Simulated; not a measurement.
**Ru chain started as a zigzag under tension and compression**

Wanted: energy, moment and open channels of the Ru chain started as a zigzag from 12 % compression to 30 % stretch.

Main program and level: unnamed code; DFT PBE, plane waves, PAW; relaxation of a chain's period, in the first sound run; inputs show where later runs differ.

## (1) The structure

The cell holds 2 atoms: 2 Ru. Cell: a = 9.000 Å, b = 7.500 Å, c = 4.899 Å, α = 90.0°, β = 90.0°, γ = 90.0°. Vacuum lies along a and b. The structure's axis is c.

## (2) Relaxing the period

Band widths follow the bond lengths, so the chain is relaxed first. The atoms and the third cell vector are free; the box across stays fixed as vacuum. Moments are seeded so that a magnetic state can form if it lies lower. A Fermi-Dirac smearing is set since the result may be a metal. The pressure printed is a third of the stress's trace over the whole box, vacuum included; only the stress along the axis is relaxed.

Contents of input.yaml:

```yaml
crystal:
  lattice:
    - [9.0, 0.0, 0.0]
    - [0.0, 7.5, 0.0]
    - [0.0, 0.0, 4.8985932452]
  atoms:
    - { symbol: Ru, position: [0.427649216, 0.5, 0.0], spin: 2.0 }
    - { symbol: Ru, position: [0.572350784, 0.5, 0.5], spin: 2.0 }
magnetization:
  spin_polarized: true
kpoints:
  mp_grid: { grid: [1, 1, 17] }
scf:
  occupations: { method: fermi_dirac, width: 0.05 }
hamiltonian:
  xc: pbe
relax:
  cell: { fix: [a, b, alpha, beta, gamma] }
  max_steps: 60
```

Launch:

```
> dft run input.yaml --threads 4 --pin off --max-ram 8192MiB --backend cpu --events-out ev --progress --plain --runs-dir out
```

Numbers of over 12 decimals in the logs are rounded to 6 here.

The program printed:

```text
Engine: dft, aarch64-unknown-linux-gnu
Pseudopotentials: kind: paw
Pseudopotential: Ru, paw, valence charge 16, recommended cutoff 420 eV (normal), Ru.paw
Functional definition: PBE
  parameter kappa = 0.804
  parameter beta = 0.066725
  exchange = pbe_x(kappa = kappa, mu = beta*pi^2/3)
  correlation = pbe_c(beta = beta)
Crystal: 2 atoms, lattice volume = 330.655 Å³
Basis set: ecut = 420 eV, 6439 PW (Γ), exchange–correlation on 128×108×72 points (8 copies of the dense FFT grid, shifted against one another)
Bands: 22, of which v1, the nominal top of the filled ones, is band 16 counted from 1 (15 counted from 0)
Symmetry: 8 space group operations
Space group: Pmma (ITA 51), of the structure as read, at distance tolerance 6.9e-5 Å
Magnetic group: BNS 51.289 (UNI 387), of the structure as read, at distance tolerance 6.9e-5 Å
k-points: 9 of 17
Non-local potential: Ru, projectors of the file, l = 0: 3, l = 1: 2, l = 2: 2, l = 3: 1
PAW form: soft (Blöchl's): semilocal exchange-correlation on the pseudo side does not see the compensation charge
PAW one-centre angular grid: Ru, 590 points (default); XC on 64 Gauss nodes
Initial density: superposition of atomic densities (neutral atoms: chi_scale 0, normalization atom)
Starting moments: Σ|m| = 4 μB on 2 of 2 sites
Initial wavefunctions: pseudopotential atomic-orbital guess
Functional: x = pbe(κ = 0.804, μ = 0.219515), c = pbe(β = 0.066725)
SCF iter   1: F=—  HF=-11747.885094 eV  |F-HF|=—  |Δ(HF+E_count)|=         —  Δρ=1.38e-2 (↑9.54e-3 ↓1.38e-2)  dr2=1.32e0  dr2_m=2.34e-1  M=4.639 μB ∫|m|=4.639 μB  β_m=0.30  ethr=3.10e-3  ⟨swp⟩=6.3  Hψ=1818  notcnv=0
Mixer restart at iter 1: flushing history
preconditioner: auto → LDOS  [metal: Δε(μ)=0.014 eV  Ē_g=2.982 eV  σ=0.050 eV  W_gap=0.07  n_scr=38 (ndim 8)  ℏωp=8.2 eV  f_vac=0.676  D(μ)=10.44/eV (n_scr^D=72)]
spin=Collinear: LDOS preconditioning applied to the charge; magnetization (m = ρ↑ − ρ↓) channel mixes plain (no charge-response kernel on spin).
SCF iter   2: F=—  HF=-11747.673747 eV  |F-HF|=—  |Δ(HF+E_count)|=   2.11e-1  Δρ=1.02e-2 (↑6.98e-3 ↓1.02e-2)  dr2=5.11e-1  dr2_m=1.55e-1  M=4.831 μB ∫|m|=4.831 μB  β_m=0.58  ethr=3.10e-3  ⟨swp⟩=2.1  Hψ=633  notcnv=0
SCF iter   3: F=—  HF=-11747.766095 eV  |F-HF|=—  |Δ(HF+E_count)|=   9.23e-2  Δρ=3.94e-3 (↑3.56e-3 ↓3.94e-3)  dr2=3.50e-2  dr2_m=3.17e-2  M=5.198 μB ∫|m|=5.202 μB  β_m=0.79  ethr=1.60e-3  ⟨swp⟩=2.2  Hψ=639  notcnv=0
SCF iter   4: F=—  HF=-11747.892738 eV  |F-HF|=—  |Δ(HF+E_count)|=         —  Δρ=4.07e-3 (↑4.07e-3 ↓3.41e-3)  dr2=1.22e-2  dr2_m=3.87e-2  M=5.609 μB ∫|m|=5.618 μB  β_m=0.79  ethr=1.09e-4  ⟨swp⟩=2.5  Hψ=819  notcnv=0
SCF iter   5: F=—  HF=-11747.892899 eV  |F-HF|=—  |Δ(HF+E_count)|=   1.61e-4  Δρ=1.02e-3 (↑8.20e-4 ↓1.02e-3)  dr2=1.25e-3  dr2_m=2.13e-3  M=5.651 μB ∫|m|=5.665 μB  β_m=0.87  ethr=3.82e-5  ⟨swp⟩=2.0  Hψ=774  notcnv=0
SCF iter   6: F=—  HF=-11747.894204 eV  |F-HF|=—  |Δ(HF+E_count)|=   1.31e-3  Δρ=3.59e-4 (↑3.59e-4 ↓3.34e-4)  dr2=2.02e-4  dr2_m=2.69e-4  M=5.675 μB ∫|m|=5.689 μB  β_m=0.91  ethr=3.90e-6  ⟨swp⟩=2.5  Hψ=801  notcnv=0
SCF iter   7: F=—  HF=-11747.894466 eV  |F-HF|=—  |Δ(HF+E_count)|=   2.62e-4  Δρ=1.96e-4 (↑5.08e-5 ↓1.96e-4)  dr2=1.41e-4  dr2_m=3.41e-5  M=5.680 μB ∫|m|=5.694 μB  β_m=0.95  ethr=6.31e-7  ⟨swp⟩=2.2  Hψ=738  notcnv=0
SCF iter   8: F=—  HF=-11747.894545 eV  |F-HF|=—  |Δ(HF+E_count)|=   7.95e-5  Δρ=6.93e-5 (↑2.59e-5 ↓6.93e-5)  dr2=3.53e-5  dr2_m=4.45e-6  M=5.683 μB ∫|m|=5.698 μB  β_m=0.98  ethr=4.40e-7  ⟨swp⟩=2.2  Hψ=682  notcnv=0
SCF iter   9: F=—  HF=-11747.894552 eV  |F-HF|=—  |Δ(HF+E_count)|=   6.46e-6  Δρ=3.98e-5 (↑2.62e-5 ↓3.98e-5)  dr2=8.63e-6  dr2_m=1.02e-6  M=5.686 μB ∫|m|=5.700 μB  β_m=0.91  ethr=1.10e-7  ⟨swp⟩=2.0  Hψ=690  notcnv=0
SCF iter  10: F=—  HF=-11747.894553 eV  |F-HF|=—  |Δ(HF+E_count)|=   1.87e-6  Δρ=1.31e-5 (↑7.10e-6 ↓1.31e-5)  dr2=5.01e-7  dr2_m=1.96e-7  M=5.685 μB ∫|m|=5.699 μB  β_m=0.95  ethr=2.70e-8  ⟨swp⟩=2.0  Hψ=680  notcnv=0
SCF iter  11: F=—  HF=-11747.894554 eV  |F-HF|=—  |Δ(HF+E_count)|=   2.71e-7  Δρ=1.05e-5 (↑1.52e-6 ↓1.05e-5)  dr2=1.99e-7  dr2_m=9.05e-8  M=5.686 μB ∫|m|=5.700 μB  β_m=0.98  ethr=1.56e-9  ⟨swp⟩=2.1  Hψ=702  notcnv=0
SCF iter  12: F=—  HF=-11747.894554 eV  |F-HF|=—  |Δ(HF+E_count)|=   2.21e-7  Δρ=6.03e-6 (↑1.04e-6 ↓6.03e-6)  dr2=3.67e-8  dr2_m=2.91e-8  M=5.686 μB ∫|m|=5.700 μB  β_m=0.99  ethr=6.22e-10  ⟨swp⟩=2.0  Hψ=699  notcnv=0
SCF iter  13: F=-11747.894554 eV  HF=-11747.894554 eV  |F-HF|=2.26e-8  |Δ(HF+E_count)|=   1.06e-7  Δρ=3.94e-6 (↑9.74e-7 ↓3.94e-6)  dr2=2.39e-8  dr2_m=1.32e-8  M=5.686 μB ∫|m|=5.700 μB  ethr=1.15e-10  ⟨swp⟩=2.1  Hψ=1452  notcnv=0
SCF 1 converged in 13 iterations: F = -11747.894554 eV  dr2 = 2.39e-8
  greatest PAW one-centre occupation: 1.002 electrons in one spin orbital (limit 2), on the Ru atom at site 1 (counted from 0), in its partial waves of l = 0
relax step   1: F+E_penalty+E_count = -11747.89455404 eV  Δ(F+E_penalty+E_count) = +0.000e0 eV  max|allowed force component| = 1.346e0 eV/Å  Δτ_max = 0.0000 Å  P = -1.925 GPa  Ω = 330.655 Å³  fix = [a, b, alpha, beta, gamma]  reactions: a -0.908, b -0.140 GPa  (13 SCF iters, dr2 threshold 1.00e-7 eV, accepted)
Crystal: 2 atoms, lattice volume = 314.547 Å³
Basis set: ecut = 420 eV, 6133 PW (Γ), exchange–correlation on 128×108×72 points (8 copies of the dense FFT grid, shifted against one another)
Initial density: handed on by an earlier stage of this run
Starting moments: Σ|m| = 4 μB on 2 of 2 sites; this step starts from the density that it was given
Initial wavefunctions: those handed on with the density
iter 1 solved again at ethr=6.97e-4 eV; its pass at ethr=3.10e-3 eV (dr2=2.23e-1 eV) is discarded
SCF iter   1: F=—  HF=-11748.688955 eV  |F-HF|=—  |Δ(HF+E_count)|=         —  Δρ=1.19e-2 (↑1.19e-2 ↓1.06e-2)  dr2=2.25e-1  dr2_m=2.88e-1  M=4.832 μB ∫|m|=4.835 μB  β_m=0.30  ethr=6.97e-4  ⟨swp⟩=1.1  Hψ=2391  notcnv=0
preconditioner: auto → LDOS  [metal: Δε(μ)=0.025 eV  Ē_g=3.472 eV  σ=0.050 eV  W_gap=0.12  n_scr=38 (ndim 8)  ℏωp=8.4 eV  f_vac=0.707  D(μ)=5.33/eV (n_scr^D=34)]
spin=Collinear: LDOS preconditioning applied to the charge; magnetization (m = ρ↑ − ρ↓) channel mixes plain (no charge-response kernel on spin).
SCF iter   2: F=—  HF=-11748.675187 eV  |F-HF|=—  |Δ(HF+E_count)|=   1.38e-2  Δρ=8.05e-3 (↑8.05e-3 ↓7.77e-3)  dr2=8.96e-2  dr2_m=1.46e-1  M=4.836 μB ∫|m|=4.837 μB  β_m=0.62  ethr=6.97e-4  ⟨swp⟩=2.2  Hψ=496  notcnv=0
[...]
relax step   5: F+E_penalty+E_count = -11750.29341519 eV  Δ(F+E_penalty+E_count) = -2.611e-1 eV  max|allowed force component| = 6.404e-1 eV/Å  Δτ_max = 0.1597 Å  P = -1.409 GPa  Ω = 266.051 Å³  energy of the carried Pulay correction = +2.592e-3 eV  fix = [a, b, alpha, beta, gamma]  reactions: a -0.493, b -0.189 GPa  (11 SCF iters, dr2 threshold 2.00e-7 eV, accepted)
relax step   6: F+E_penalty+E_count = -11750.46255504 eV  Δ(F+E_penalty+E_count) = -1.691e-1 eV  max|allowed force component| = 1.385e0 eV/Å  Δτ_max = 0.0090 Å  P = +0.466 GPa  Ω = 249.931 Å³  energy of the carried Pulay correction = +3.329e-3 eV  fix = [a, b, alpha, beta, gamma]  reactions: a +0.942, b -0.198 GPa  (8 SCF iters, dr2 threshold 2.00e-7 eV, accepted)
relax step   7: F+E_penalty+E_count = -11750.53319535 eV  Δ(F+E_penalty+E_count) = -7.064e-2 eV  max|allowed force component| = 4.961e-2 eV/Å  Δτ_max = 0.0888 Å  P = +0.312 GPa  Ω = 237.762 Å³  energy of the carried Pulay correction = +3.913e-3 eV  fix = [a, b, alpha, beta, gamma]  reactions: a -0.123, b -0.202 GPa  (9 SCF iters, dr2 threshold 2.00e-7 eV, accepted)
relax step   8: F+E_penalty+E_count = -11750.55805914 eV  Δ(F+E_penalty+E_count) = -2.486e-2 eV  max|allowed force component| = 3.943e-2 eV/Å  Δτ_max = 0.0266 Å  P = -0.171 GPa  Ω = 245.251 Å³  energy of the carried Pulay correction = +3.551e-3 eV  fix = [a, b, alpha, beta, gamma]  reactions: a -0.107, b -0.200 GPa  (8 SCF iters, dr2 threshold 2.00e-7 eV, accepted)
relax step   9: F+E_penalty+E_count = -11750.55858399 eV  Δ(F+E_penalty+E_count) = -5.248e-4 eV  max|allowed force component| = 1.017e-2 eV/Å  Δτ_max = 0.0015 Å  P = -0.089 GPa  Ω = 244.431 Å³  energy of the carried Pulay correction = +3.590e-3 eV  fix = [a, b, alpha, beta, gamma]  reactions: a -0.066, b -0.200 GPa  (7 SCF iters, dr2 threshold 1.06e-7 eV, accepted)
relax step  10: F+E_penalty+E_count = -11750.55859470 eV  Δ(F+E_penalty+E_count) = -1.071e-5 eV  max|allowed force component| = 1.925e-3 eV/Å  Δτ_max = 0.0006 Å  P = -0.091 GPa  Ω = 244.359 Å³  energy of the carried Pulay correction = +3.593e-3 eV  fix = [a, b, alpha, beta, gamma]  reactions: a -0.073, b -0.200 GPa  (6 SCF iters, dr2 threshold 6.46e-9 eV, accepted)
Basis set: ecut = 420 eV, 4755 PW (Γ), exchange–correlation on 128×108×50 points (8 copies of the dense FFT grid, shifted against one another)
Initial wavefunctions: pseudopotential atomic-orbital guess (no wavefunctions were taken with the density)
iter 1 solved again at ethr=6.92e-7 eV; its pass at ethr=3.10e-3 eV (dr2=2.21e-4 eV) is discarded
SCF iter   1: F=—  HF=-11750.554131 eV  |F-HF|=—  |Δ(HF+E_count)|=         —  Δρ=1.84e-4 (↑1.84e-4 ↓1.69e-4)  dr2=5.99e-5  dr2_m=2.89e-6  M=1.523 μB ∫|m|=1.546 μB  β_m=0.65  ethr=6.92e-7  ⟨swp⟩=3.0  Hψ=2811  notcnv=0
preconditioner: auto → LDOS  [metal: Δε(μ)=0.098 eV  Ē_g=4.370 eV  σ=0.050 eV  W_gap=0.40  n_scr=8 (ndim 8)  ℏωp=9.5 eV  f_vac=0.687  D(μ)=3.17/eV (n_scr^D=10)]
spin=Collinear: LDOS preconditioning applied to the charge; magnetization (m = ρ↑ − ρ↓) channel mixes plain (no charge-response kernel on spin).
SCF iter   2: F=—  HF=-11750.554016 eV  |F-HF|=—  |Δ(HF+E_count)|=   1.15e-4  Δρ=5.59e-5 (↑5.59e-5 ↓5.56e-5)  dr2=9.37e-6  dr2_m=3.78e-7  M=1.520 μB ∫|m|=1.544 μB  β_m=0.50  ethr=1.87e-7  ⟨swp⟩=2.6  Hψ=719  notcnv=0
SCF iter   3: F=—  HF=-11750.554021 eV  |F-HF|=—  |Δ(HF+E_count)|=   4.48e-6  Δρ=2.79e-5 (↑2.51e-5 ↓2.79e-5)  dr2=1.96e-6  dr2_m=2.67e-7  M=1.520 μB ∫|m|=1.543 μB  β_m=0.63  ethr=2.93e-8  ⟨swp⟩=2.5  Hψ=539  notcnv=0
SCF iter   4: F=—  HF=-11750.554022 eV  |F-HF|=—  |Δ(HF+E_count)|=   1.15e-6  Δρ=8.62e-6 (↑8.62e-6 ↓8.37e-6)  dr2=1.40e-7  dr2_m=1.15e-7  M=1.519 μB ∫|m|=1.543 μB  β_m=0.74  ethr=6.14e-9  ⟨swp⟩=2.4  Hψ=562  notcnv=0
SCF iter   5: F=—  HF=-11750.554022 eV  |F-HF|=—  |Δ(HF+E_count)|=   2.26e-7  Δρ=1.77e-6 (↑1.77e-6 ↓1.55e-6)  dr2=2.04e-9  dr2_m=5.49e-9  M=1.519 μB ∫|m|=1.543 μB  β_m=0.81  ethr=4.38e-10  ⟨swp⟩=2.0  Hψ=569  notcnv=0
SCF iter   6: F=—  HF=-11750.554022 eV  |F-HF|=—  |Δ(HF+E_count)|=   3.25e-9  Δρ=6.21e-7 (↑6.21e-7 ↓5.92e-7)  dr2=1.85e-10  dr2_m=7.65e-10  M=1.519 μB ∫|m|=1.543 μB  β_m=0.91  ethr=6.36e-12  ⟨swp⟩=2.1  Hψ=654  notcnv=0
SCF iter   7: F=—  HF=-11750.554022 eV  |F-HF|=—  |Δ(HF+E_count)|=   7.62e-9  Δρ=1.89e-7 (↑1.54e-7 ↓1.89e-7)  dr2=4.47e-11  dr2_m=5.83e-11  M=1.519 μB ∫|m|=1.543 μB  β_m=0.95  ethr=1.00e-12  ⟨swp⟩=2.1  Hψ=708  notcnv=0
SCF iter   8: F=-11750.554022 eV  HF=-11750.554022 eV  |F-HF|=5.46e-12  |Δ(HF+E_count)|=  3.82e-11  Δρ=5.29e-8 (↑5.29e-8 ↓3.97e-8)  dr2=1.18e-11  dr2_m=1.29e-12  M=1.519 μB ∫|m|=1.543 μB  ethr=1.00e-12  ⟨swp⟩=4.8  Hψ=1937  notcnv=0
SCF 11 converged in 8 iterations: F = -11750.554022 eV  dr2 = 1.18e-11
relax step  11: F+E_penalty+E_count = -11750.55402194 eV  Δ(F+E_penalty+E_count) = +4.573e-3 eV  max|allowed force component| = 3.073e-3 eV/Å  Δτ_max = 0.0000 Å  P = -0.093 GPa  Ω = 244.359 Å³  fix = [a, b, alpha, beta, gamma]  reactions: a -0.071, b -0.201 GPa  stress off target by 5.91e-3 GPa on what of the cell is left free  SCF on the basis re-selected at this cell (its energy is not comparable with the rows above)  (8 SCF iters)
basis re-selected at this cell: Δ(F+E_penalty+E_count) = +4.573e-3 eV, ΔP = -0.002 GPa vs the last step (what re-selecting the basis moved, of the pressure what is left beyond the Pulay correction that the steps carried, after the strain that the cell walked since its last selection, with what the two solves' SCF thresholds leave and, on support functions, any second-order correction that the steps lacked; it is no measure of the basis error at this ecutwfc). The dense FFT grid was sized anew with the basis: this SCF ran on 64×54×25 points, the steps before it on 64×54×36, so part of this shift can come from that change (see relax.cell in the input reference). [rest of the remark cut]
SCF converged after 8 iterations
Magnetization: 1.5189 μB (16.7595 up, 15.2405 down)
Absolute magnetization: 1.5426 μB (∫|ρ↑−ρ↓|, with the PAW one-centre terms)
Spin contamination: 0.0044 ħ² per cell (⟨S²⟩ above its minimum at these occupations)
Per-site moments (μB) at R_I (Å): [(0.520287, 0.910607), (0.520287, 0.910607)]
Free energy (F): -11750.554022 eV
Harris-Foulkes:  -11750.554022 eV  (|F-HF|=5.46e-12)
Internal energy: -11750.527780 eV  (E = F + TS)
E sigma→0 (E₀):  -11750.540901 eV
Entropy (-TS):   -0.026242 eV (-13.121 meV/atom)
Fermi energy:    -1.088758 eV
--- Per-component energies (eV) ---
  E_band       = -877.772267
  E_kinetic    = 1028.440383
  E_local      = -10008.019255  (includes V_loc(G=0)·N_el)
  E_nonlocal   = 695.553920
  E_hartree    = 4162.513354
  E_xc         = -374.197565
  E_vxc        = -468.603698  (∫ρ·V_xc dr)
  E_paw        = -6925.627264  (= ΣΔE_a)
  E_vpaw       = -450.170255  (= ΣTr[D̂ρ^β])
  E_aug_tail   = -0.000330  (compensation charges beyond the density's cutoff)
  E_ewald      = -329.191024
  E_smearing   = -0.026242  (= −TS)
  E_closure    = -0.000000  (closes the sum)
  Σ components = -11750.554022   (vs F -11750.554022, Δ=0.00e0)
--- Forces (eV/Å), atoms counted from 1 ---
  atom   1  Ru    -0.00307319    -0.00000000    -0.00000000
  atom   2  Ru     0.00307319     0.00000000     0.00000000
  max |Σ_I F_I| component: 0.00e0 eV/Å
--- Stress (GPa, compression-positive) ---
       -0.071423      -0.000000      -0.000000
       -0.000000      -0.200971      -0.000000
       -0.000000      -0.000000      -0.005915
  P = ⅓ Tr σ = -0.0928 GPa (-0.928 kbar)
--- Relaxed structure (10 steps of the walk, 10 accepted, 1 SCFs on fresh bases) ---
  F+E_penalty+E_count = -11750.55402194 eV   max|allowed force component| = 3.073e-3 eV/Å   (the final SCF, on the basis selected at the relaxed cell)
  cell:  # Å, volume = 244.3595 Å³
    - [9.0, 0, 0]
    - [0, 7.5, 0]
    - [0, 0, 3.620140]
  atoms:
    - { symbol: Ru, position: [0.429796, 0.500000, 0] }
    - { symbol: Ru, position: [0.570204, 0.500000, 0.5] }
```

Wall time 28 s (4 threads of Arm Neoverse V2, shared host); peak memory 0.63 GiB.

Step by step:

| step | energy less that of the first step (eV) | largest force component (eV/Å) | pressure (GPa) | volume (Å³) |
| --- | --- | --- | --- | --- |
| 1 | 0.0000 | 1.3460 | -1.93 | 330.66 |
| 2 | -0.8033 | 0.4160 | -1.61 | 314.55 |
| 3 | -1.6048 | 0.1620 | -2.38 | 298.37 |
| 4 | -2.1377 | 1.3650 | -1.12 | 282.25 |
| 5 | -2.3989 | 0.6404 | -1.41 | 266.05 |
| 6 | -2.5680 | 1.3845 | 0.47 | 249.93 |
| 7 | -2.6386 | 0.0496 | 0.31 | 237.76 |
| 8 | -2.6635 | 0.0394 | -0.17 | 245.25 |
| 9 | -2.6640 | 0.0102 | -0.09 | 244.43 |
| 10 | -2.6640 | 0.0019 | -0.09 | 244.36 |
| 11* | -2.6595 | 0.0031 | -0.09 | 244.36 |

Relaxation steps marked * repeat the geometry before them on a plane-wave basis chosen anew for their cell, so energy and pressure can jump there.

Forces are held to the 8 operations that the run works with; a distortion that breaks them can't arise in this run.

```
cell as run  before  after   change
      c (Å)   4.899  3.620  -26.1 %
```

The atoms that moved most (Å, along periodic axes as changes of fractional coordinates times the final cell, across vacuum about the mean position):

```
atom      dx     dy     dz  length
 Ru1   0.019  0.000  0.000   0.019
 Ru2  -0.019  0.000  0.000   0.019
```

The relaxed structure:

```xyz
2
Lattice="9.0000 0.0000 0.0000 0.0000 7.5000 0.0000 0.0000 0.0000 3.6201" Properties=species:S:1:pos:R:3
Ru    3.8682    3.7500    0.0000
Ru    5.1318    3.7500    1.8101
```

Numbers from this step:

* energy at zero smearing: -11750.5409 eV
* total moment: 1.519 μB
* absolute moment: 1.543 μB
* cell length along the wire: 3.620 Å

Site moment by atom:

```csv
atom,site moment (μB)
Ru1,0.520
Ru2,0.520
```

The cell's length comes to 3.620 Å with an absolute moment of 1.54 μB a cell. That is -26 % against the start, more than a small adjustment.

(Continued in part 2 of 4.)

[Logs are printed without paths, hosts, clocks, repeated set-up lines and the standing remarks that a program may print on its own settings, such as how far it seeks lower states.]

[Hosts, paths, dates, database ids (printed as entryN), source tags and the programs' standing remarks are cut or masked in the printed files.]
